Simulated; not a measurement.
# Te on Pt(111): change of the work function, part 2 of 5

Wanted: Δφ(θ) for Te/Pt(111), starting from the fcc site.

Plane-wave DFT, RPBE, built-in PAW (the session's first sound run).

So far, work function, upper face (eV): step 2 (the clean slab) 5.56.

### Step 3. The covered slab, k-mesh 6×6×1, coverage 0.25 ML

System of this step: Te/Pt(111). The cell holds 17 atoms: 16 Pt and 1 Te. Cell: a = 5.544 Å, b = 5.544 Å, c = 27.357 Å, α = 90.0°, β = 90.0°, γ = 60.0°. Vacuum lies along c.

The clean slab as it ended is repeated in the plane and the adsorbate is set on one face; the cell's size fixes the coverage, and the k-mesh shrinks with it to keep the sampling density about even. Adsorbate and upper layers relax, since the dipole depends on the height.

The input, input.yaml:

```yaml
crystal:
  lattice:
    - [5.5437171645, 1.0e-10, 0.0]
    - [2.7718585822, 4.8009998959, 0.0]
    - [0.0, 0.0, 27.3574302201]
  atoms:
    - { symbol: Pt, position: [0.0, 0.0, 0.3289782676] }
    - { symbol: Pt, position: [0.1666666667, 0.1666666667, 0.4117058132] }
    - { symbol: Pt, position: [0.3333333333, 0.3333333333, 0.4971549242] }
    - { symbol: Pt, position: [0.0, 0.0, 0.5836294307] }
    - { symbol: Pt, position: [0.0, 0.5, 0.3289782676] }
    - { symbol: Pt, position: [0.1666666667, 0.6666666667, 0.4117058132] }
    - { symbol: Pt, position: [0.3333333333, 0.8333333333, 0.4971549242] }
    - { symbol: Pt, position: [0.0, 0.5, 0.5836294307] }
    - { symbol: Pt, position: [0.5, 0.0, 0.3289782676] }
    - { symbol: Pt, position: [0.6666666667, 0.1666666667, 0.4117058132] }
    - { symbol: Pt, position: [0.8333333333, 0.3333333333, 0.4971549242] }
    - { symbol: Pt, position: [0.5, 0.0, 0.5836294307] }
    - { symbol: Pt, position: [0.5, 0.5, 0.3289782676] }
    - { symbol: Pt, position: [0.6666666667, 0.6666666667, 0.4117058132] }
    - { symbol: Pt, position: [0.8333333333, 0.8333333333, 0.4971549242] }
    - { symbol: Pt, position: [0.5, 0.5, 0.5836294307] }
    - { symbol: Te, position: [0.1666666667, 0.1666666667, 0.6710217324] }
kpoints:
  mp_grid: { grid: [6, 6, 1] }
hamiltonian:
  xc: rpbe
scf:
  occupations: { method: fermi_dirac, width: 0.1 }
  convergence: { dr2_threshold: 1.0e-08 }
efield:
  axis: 3
  dipole_correction: true
  ramp_position: 0.97
  ramp_width: 0.06
relax:
  f_tol: 0.02
  max_steps: 60
  constraints: [{ sites: [0, 1, 4, 5, 8, 9, 12, 13] }]
output:
  bader: true
  dos: { projected: true, e_range: [-8, 4] }
  write_potential: true
  write_density: true
  volumetric_format: npy
  elf: true
```

On the command line:

```bash
$ dft run input.yaml --threads 4 --pin off --max-ram 12288MiB --backend cpu --events-out ev --progress --plain --runs-dir out
```

Numbers of over 12 decimals in the logs are rounded to 6 here.

Output:

```text
[...]
Crystal: 17 atoms, lattice volume = 728.129 Å³
Basis set: ecut = 420 eV, 14275 PW (Γ), exchange–correlation on 80×80×384 points (8 copies of the dense FFT grid, shifted against one another)
Bands: 183, of which v1, the nominal top of the filled ones, is band 152 counted from 1 (151 counted from 0)
Symmetry: 6 space group operations
[...]
k-points: 7 of 36 (time reversal used)
[...]
SCF iter   1: F=—  HF=-207574.907922 eV  |F-HF|=—  |Δ(HF+E_count)|=         —  Δρ=6.66e-3  dr2=2.65e0  ethr=1.77e-3  p=0.177 e·Å  D=4.40e-2 V/Å  ΔV_dip=-1.20 eV  dr2_dipole=5.58e-2  V_vac-E_F(+/−)=3.99/5.20 eV  ⟨swp⟩=7.3  Hψ=5274  notcnv=0  defer=70
[...]
SCF iter  13: F=-207574.860156 eV  HF=-207574.860156 eV  |F-HF|=5.18e-9  |Δ(HF+E_count)|=   1.33e-8  Δρ=4.32e-7  dr2=3.52e-9  ethr=3.29e-12  p=0.159 e·Å  D=3.94e-2 V/Å  ΔV_dip=-1.08 eV  dr2_dipole=4.39e-11  V_vac-E_F(+/−)=4.47/5.54 eV  ⟨swp⟩=15.4  Hψ=9285  notcnv=0
SCF 1 converged in 13 iterations: F = -207574.860156 eV  dr2 = 3.52e-9
[...]
relax step   1: F+E_penalty+E_count = -207574.86015618 eV  Δ(F+E_penalty+E_count) = +0.000e0 eV  max|allowed force component| = 2.398e0 eV/Å  Δτ_max = 0.0000 Å  (13 SCF iters, accepted)
[...]
SCF iter  12: F=-207575.365509 eV  HF=-207575.365509 eV  |F-HF|=8.29e-9  |Δ(HF+E_count)|=   1.55e-8  Δρ=4.15e-7  dr2=3.86e-9  ethr=3.29e-12  p=0.200 e·Å  D=4.98e-2 V/Å  ΔV_dip=-1.36 eV  dr2_dipole=1.47e-11  V_vac-E_F(+/−)=4.18/5.54 eV  ⟨swp⟩=14.7  Hψ=8731  notcnv=0
SCF 2 converged in 12 iterations: F = -207575.365509 eV  dr2 = 3.86e-9
relax step   2: F+E_penalty+E_count = -207575.36550911 eV  Δ(F+E_penalty+E_count) = -5.054e-1 eV  max|allowed force component| = 1.213e0 eV/Å  Δτ_max = 0.1925 Å  (12 SCF iters, accepted)
[...]
SCF iter  11: F=-207575.406838 eV  HF=-207575.406838 eV  |F-HF|=6.98e-8  |Δ(HF+E_count)|=   3.64e-8  Δρ=7.97e-7  dr2=9.65e-9  ethr=3.29e-12  p=0.224 e·Å  D=5.57e-2 V/Å  ΔV_dip=-1.52 eV  dr2_dipole=3.06e-11  V_vac-E_F(+/−)=4.02/5.54 eV  ⟨swp⟩=15.0  Hψ=9138  notcnv=0
SCF 3 converged in 11 iterations: F = -207575.406838 eV  dr2 = 9.65e-9
relax step   3: F+E_penalty+E_count = -207575.40683780 eV  Δ(F+E_penalty+E_count) = -4.133e-2 eV  max|allowed force component| = 1.262e0 eV/Å  Δτ_max = 0.1949 Å  (11 SCF iters, accepted)
[...]
relax step   4: F+E_penalty+E_count = -207575.46001807 eV  Δ(F+E_penalty+E_count) = -5.318e-2 eV  max|allowed force component| = 6.679e-2 eV/Å  Δτ_max = 0.0778 Å  (11 SCF iters, accepted)
SCF iter   1: F=—  HF=-207575.459821 eV  |F-HF|=—  |Δ(HF+E_count)|=         —  Δρ=3.68e-4  dr2=6.81e-4  ethr=8.99e-6  p=0.217 e·Å  D=5.39e-2 V/Å  ΔV_dip=-1.47 eV  dr2_dipole=9.34e-5  V_vac-E_F(+/−)=4.07/5.54 eV  ⟨swp⟩=2.0  Hψ=2235  notcnv=0  defer=89
[...]
SCF iter   9: F=-207575.460881 eV  HF=-207575.460881 eV  |F-HF|=3.29e-9  |Δ(HF+E_count)|=   2.42e-8  Δρ=2.89e-7  dr2=2.13e-9  ethr=3.29e-12  p=0.216 e·Å  D=5.37e-2 V/Å  ΔV_dip=-1.47 eV  dr2_dipole=2.57e-10  V_vac-E_F(+/−)=4.07/5.54 eV  ⟨swp⟩=11.7  Hψ=8427  notcnv=0
SCF 5 converged in 9 iterations: F = -207575.460881 eV  dr2 = 2.13e-9
relax step   5: F+E_penalty+E_count = -207575.46088062 eV  Δ(F+E_penalty+E_count) = -8.626e-4 eV  max|allowed force component| = 1.678e-2 eV/Å  Δτ_max = 0.0064 Å  (9 SCF iters, accepted)
NSCF: frozen V_eff on 7 k-points
[...]
WARN: The output density's exchange-correlation potential varies sharply where the density is thin. Do not read a vacuum level from v_tot or v_xc, or from such a field of the output density. On a cell that repeats whose density bears no net charge and no dipole along the vacuum's axis use v_es (v_loc + v_h of the components); under efield.dipole_correction with no amplitude use v_es + v_field, which holds any externa [...]
SCF converged after 9 iterations
Free energy (F): -207575.460881 eV
[...]
Internal energy: -207574.590175 eV  (E = F + TS)
E sigma→0 (E₀):  -207575.025528 eV
Entropy (-TS):   -0.870705 eV (-51.218 meV/atom)
Fermi energy:    5.163719 eV
Dipole field:    D = 0.053679 V/Å  (p = 0.215998 e·Å, saw-weighted, corrected)
Work function:   Φ+ = 4.0742 eV   Φ− = 5.5428 eV
[...]
--- Forces (eV/Å), atoms counted from 1 ---
  atom   1  Pt     0.00991198     0.00572268    -0.65078175
  atom   2  Pt     0.00000000     0.00000000     0.71643094
  atom   3  Pt     0.00562105     0.00324532    -0.01677652
  atom   4  Pt    -0.00199508    -0.00115186     0.01594672
  atom   5  Pt     0.00000000    -0.01144537    -0.65078175
  atom   6  Pt    -0.05162649     0.02980657     0.70893056
  atom   7  Pt     0.00000000    -0.00649063    -0.01677652
  atom   8  Pt    -0.00000000     0.00230372     0.01594672
  atom   9  Pt    -0.00991198     0.00572268    -0.65078175
  atom  10  Pt     0.00000000    -0.05961314     0.70893056
  atom  11  Pt    -0.00562105     0.00324532    -0.01677652
  atom  12  Pt     0.00199508    -0.00115186     0.01594672
  atom  13  Pt    -0.00000000     0.00000000    -0.86602268
  atom  14  Pt     0.05162649     0.02980657     0.70893056
  atom  15  Pt    -0.00000000    -0.00000000    -0.01390079
  atom  16  Pt    -0.00000000     0.00000000     0.00644577
  atom  17  Te     0.00000000     0.00000000    -0.01490410
  max |Σ_I F_I| component: 6.18e-6 eV/Å
--- Band table (eV; the first three rows and the last of 7) ---
  k-point 0: bands = [... 148 lower, 5.4158, 5.4802, 5.4802, 5.5527, 5.5606, 5.5606, 5.7682, 5.7798, ... 27 higher]
  k-point 1: bands = [... 148 lower, 5.1436, 5.2221, 5.2419, 5.2842, 5.3852, 5.3879, 5.4846, 5.5290, ... 27 higher]
  k-point 2: bands = [... 148 lower, 4.7460, 4.9395, 5.0517, 5.0803, 5.1437, 5.1681, 5.3953, 5.4241, ... 27 higher]
  k-point 6: bands = [... 148 lower, 4.7262, 4.7613, 4.7628, 4.7695, 4.8133, 4.8216, 4.8573, 4.8910, ... 27 higher]
--- Relaxed structure (5 steps of the walk, 5 accepted, 0 SCFs on fresh bases) ---
  F+E_penalty+E_count = -207575.46088062 eV   max|allowed force component| = 1.678e-2 eV/Å
  atoms:
    - { symbol: Pt, position: [-1.795949010449182e-17, -1.7959490104491818e-17, 0.328978] }
    - { symbol: Pt, position: [0.166667, 0.166667, 0.411706] }
    - { symbol: Pt, position: [0.333010, 0.333010, 0.497168] }
    - { symbol: Pt, position: [-0.00479267, -0.00479267, 0.586412] }
    - { symbol: Pt, position: [5.551115123125783e-17, 0.500000, 0.328978] }
    - { symbol: Pt, position: [0.166667, 0.666667, 0.411706] }
    - { symbol: Pt, position: [0.333010, 0.833979, 0.497168] }
    - { symbol: Pt, position: [-0.00479267, 0.509585, 0.586412] }
    - { symbol: Pt, position: [0.500000, -1.7959490103280128e-17, 0.328978] }
    - { symbol: Pt, position: [0.666667, 0.166667, 0.411706] }
    - { symbol: Pt, position: [0.833979, 0.333010, 0.497168] }
    - { symbol: Pt, position: [0.509585, -0.00479267, 0.586412] }
    - { symbol: Pt, position: [0.500000, 0.500000, 0.328978] }
    - { symbol: Pt, position: [0.666667, 0.666667, 0.411706] }
    - { symbol: Pt, position: [0.833333, 0.833333, 0.500592] }
    - { symbol: Pt, position: [0.500000, 0.500000, 0.582365] }
    - { symbol: Te, position: [0.166667, 0.166667, 0.659853] }
--- Bader charges: 17 sites ---
  site symbol  charge [e]  shift [e]
     0     Pt     -0.0379     0.0000
     1     Pt      0.0488     0.0000
     2     Pt      0.0098     0.0000
     3     Pt     -0.1027     0.0003
     4     Pt     -0.0379     0.0000
     5     Pt      0.0438     0.0000
     6     Pt      0.0097     0.0000
     7     Pt     -0.1027     0.0003
     8     Pt     -0.0379     0.0000
     9     Pt      0.0438     0.0000
    10     Pt      0.0097     0.0000
    11     Pt     -0.1027     0.0003
    12     Pt     -0.0444     0.0000
    13     Pt      0.0438     0.0000
    14     Pt     -0.0523     0.0000
    15     Pt     -0.0581     0.0000
    16     Te      0.3670     0.0009
  estimated error of the sums over rays = 3.3e-4 e
```

The job ended after 3.7 min (4 threads of Arm Neoverse V1, shared host; peak memory 3.2 GiB).

Relaxation path:

```csv
step,energy less that of the first step (eV),largest force component (eV/Å)
1,0.0000,2.3981
2,-0.5054,1.2131
3,-0.5467,1.2618
4,-0.5999,0.0668
5,-0.6007,0.0168
```

The run keeps the 6 symmetry operations that it works with, so distortions that break them were not tested.

The atoms that moved most (Å):

```csv
atom,dx,dy,dz,length
Te17,0.000,0.000,-0.306,0.306
Pt15,0.000,0.000,0.094,0.094
Pt4,-0.040,-0.023,0.076,0.089
Pt12,0.040,-0.023,0.076,0.089
Pt8,0.000,0.046,0.076,0.089
Pt16,0.000,0.000,-0.035,0.035
```

The relaxed structure:

```xyz
17
Lattice="5.5437 0.0000 0.0000 2.7719 4.8010 0.0000 0.0000 0.0000 27.3574" Properties=species:S:1:pos:R:3
Pt    0.0000    0.0000    9.0000
Pt    1.3859    0.8002   11.2632
Pt    2.7692    1.5988   13.6012
Pt   -0.0399   -0.0230   16.0427
Pt    1.3859    2.4005    9.0000
Pt    2.7719    3.2007   11.2632
Pt    4.1578    4.0039   13.6012
Pt    1.3859    2.4465   16.0427
Pt    2.7719    0.0000    9.0000
Pt    4.1578    0.8002   11.2632
Pt    5.5464    1.5988   13.6012
Pt    2.8117   -0.0230   16.0427
Pt    4.1578    2.4005    9.0000
Pt    5.5437    3.2007   11.2632
Pt    6.9296    4.0008   13.6949
Pt    4.1578    2.4005   15.9320
Te    1.3859    0.8002   18.0519
```

Numbers from this step:

```
energy at zero smearing        : -207575.0255 eV
work function, upper face      : 4.074 eV
work function, lower face      : 5.543 eV
dipole along the normal        : 0.2160 e·Å
step between the vacuum levels : -1.469 eV
```

Running mean over 2.263 Å of the planar mean; the ramp of the sawtooth is left out. Electron's electrostatic potential energy less the Fermi level against z:

```csv
z (Å),electron's electrostatic potential energy less the Fermi level (eV)
3.5,5.54
4.0,5.54
4.5,5.54
5.0,5.54
5.5,5.53
6.0,5.48
6.5,5.29
7.0,4.48
7.5,1.10
8.0,-5.05
8.5,-10.0
9.0,-11.6
9.5,-12.0
10.0,-12.1
10.5,-12.1
11.0,-12.2
11.5,-12.0
12.0,-11.4
12.5,-11.0
13.0,-11.5
13.5,-12.0
14.0,-11.8
14.5,-10.9
15.0,-10.7
15.5,-11.5
16.0,-12.0
16.5,-11.2
17.0,-6.98
17.5,-1.57
18.0,1.22
18.5,2.10
19.0,2.68
19.5,3.04
20.0,3.66
20.5,3.97
21.0,4.05
21.5,4.07
22.0,4.07
22.5,4.07
23.0,4.07
23.5,4.07
24.0,4.07
```

The density of states has structure finer than the step of the table below, so its rows give means over 0.5 eV, whole bins alone (the curve runs from -8 to 1.98 eV). Peaks (eV: height): -3.88: 38.5, -3.70: 41.6, -3.22: 42.7, -3.10: 40.7, -3.01: 54.4, -2.17: 38.7, -2.08: 42.9.

Density of states against energy, zero at the Fermi level; means over each step:

```csv
energy (eV),density of states (states/eV a cell)
-7.5,2.46
-7.0,4.95
-6.5,10.4
-6.0,19.5
-5.5,22.8
-5.0,19.5
-4.5,20.7
-4.0,25.1
-3.5,28.0
-3.0,31.2
-2.5,20.8
-2.0,25.8
-1.5,25.0
-1.0,24.3
-0.5,23.5
0.0,28.4
0.5,11.4
1.0,4.59
1.5,4.66
```

Projected DOS per atom over height of the atomic layer and energy from the Fermi level. Layers: Pt4 Pt4 Pt4 Pt4 Te from below.

Ten even steps from '0' (0.07 states/eV) to '9' (2.36 states/eV), each cell a mean:
```
00001
00001
11001
22235
78743
76541
65461
74671
63662
64462
85652
97782
67784
45764
34453
34452
57641
36541
14320
01110
00000
00000
```
Columns: height of the atomic layer (Å) from 9 to 18.1 (not evenly spaced); rows upwards: energy from the Fermi level (eV) from -7.96 to 1.95.

Valence density in the ca plane at fractional y = 0.167, with atoms of Pt and Te within 0.2 Å of it. It is the smooth field of the valence electrons, not physical close to the nuclei.

Ten steps, logarithmic in the rise over the least value, from '0' (0 e/Å³) to '9' (14 e/Å³), each cell a mean:
```
54322232222455422345532222210000000000000000
54322232222455422345532111000000000000000000
43223565322344322234431100000000000000000000
22235787532222211222221000000000000000000000
22236898632222111122211000000000000000000000
22236898632222211122211000000000000000000000
33224676422233221233321000000000000000000000
54322343222355322345432110000000000000000000
54322222222455422345532211110000000000000000
54322343222455322234432333321000000000000000
33224676422333221223323466532000000000000000
22236898632222211122223699742100000000000000
22236898632222111112223699842100000000000000
32235787532222211122223578632100000000000000
43223555322344321234333344321000000000000000
```
Columns run along c (16.0 Å, from fractional 0.33 to 0.92 of the cell), rows up along a (5.5 Å). Atoms in or near the plane, at fractional coordinates: Pt at (0.41, 0.17), Pt at (0.41, 0.67), Te at (0.66, 0.17).

Electrostatic potential energy in the ca plane at fractional y = 0.167, with atoms of Pt and Te within 0.2 Å of it. With pseudopotentials it is smooth inside the atoms' cores, unlike the true potential.

Ten even steps from '0' (-46 eV) to '9' (10 eV), each cell a mean:
```
35899888998644689864578888899999999999999999
36899888998644689864579999999999999999999999
67897535799866899876789999999999999999999999
88984000489988999998899999999999999999999999
99972000279999999999999999999999999999999999
99983000279999999999999999999999999999999999
78886202689888899987889999999999999999999999
46898777898755789865589999999999999999999999
35899888998633689864479999999999999999999999
56898767898755789876688766789999999999999999
78986202689877899988887677668999999999999999
99983000279999999999986799958999999999999999
99972000279999999999986799968999999999999999
88984000489988999998887699768999999999999999
67898535799866899977788656679999999999999999
```
Columns run along c (16.0 Å, from fractional 0.33 to 0.92 of the cell; values clipped at the 3rd and 97th percentile), rows up along a (5.5 Å). Atoms in or near the plane, at fractional coordinates: Pt at (0.41, 0.17), Pt at (0.41, 0.67), Te at (0.66, 0.17).

ELF in the ca plane at fractional y = 0.167, with atoms of Pt and Te within 0.2 Å of it. It is the smooth field of the valence electrons, not physical close to the nuclei.

Values, 8 rows by 16 columns, each cell a mean:
```
0.37 0.23 0.27 0.23 0.41 0.28 0.30 0.37 0.40 0.58 0.51 0.12 0.01 0.00 0.00 0.00
0.27 0.31 0.48 0.27 0.29 0.23 0.25 0.30 0.20 0.16 0.10 0.02 0.00 0.00 0.00 0.00
0.25 0.40 0.66 0.30 0.25 0.17 0.20 0.27 0.13 0.02 0.00 0.00 0.00 0.00 0.00 0.00
0.27 0.32 0.50 0.27 0.28 0.23 0.24 0.30 0.19 0.13 0.08 0.01 0.00 0.00 0.00 0.00
0.37 0.23 0.27 0.23 0.41 0.28 0.30 0.37 0.39 0.58 0.50 0.12 0.01 0.00 0.00 0.00
0.27 0.31 0.48 0.27 0.30 0.23 0.23 0.29 0.41 0.45 0.73 0.27 0.02 0.00 0.00 0.00
0.25 0.40 0.67 0.30 0.25 0.17 0.17 0.28 0.23 0.15 0.73 0.34 0.02 0.00 0.00 0.00
0.27 0.32 0.50 0.27 0.28 0.22 0.23 0.29 0.40 0.42 0.73 0.27 0.02 0.00 0.00 0.00
```
Columns run along c (16.0 Å, from fractional 0.33 to 0.92 of the cell), rows up along a (5.5 Å). Atoms in or near the plane, at fractional coordinates: Pt at (0.41, 0.17), Pt at (0.41, 0.67), Te at (0.66, 0.17).

The relaxation took 5 steps and lowered the energy by 0.60 eV; the largest force on the free atoms ends at 0.017 eV/Å.

By hand: a sheet of dipoles makes a step −p/(ε₀A) in the electron's potential. With e/ε₀ = 180.95 V·Å, p = 0.2160 e·Å and A = 26.62 Å², that is −180.95 × (0.2160) / 26.62 = -1.469 eV, and the two vacuum levels of the run differ by -1.469 eV.

The covered face has 4.07 eV, -1.49 eV against the clean one; the bare back face has moved by +0.03 eV, a measure of how thin the slab is.

(Part 2 of 5 ends here.)

[Logs are printed without paths, hosts, clocks, repeated set-up lines and the standing remarks that a program may print on its own settings, such as how far it seeks lower states.]

[Hosts, paths, dates, database ids (printed as entryN), source tags and the programs' standing remarks are cut or masked in the printed files.]

[Maps of the electrostatic potential energy from the program leave out the sawtooth potential of an applied field or a dipole correction, so their vacuum need not be flat; planar profiles and work functions include it.]

[The density of states shown here was stored with 400 of the rows of the run's finer table, so its peaks can read low, often by over a quarter, or be missed, and its means over a window can be off by a tenth or more.]
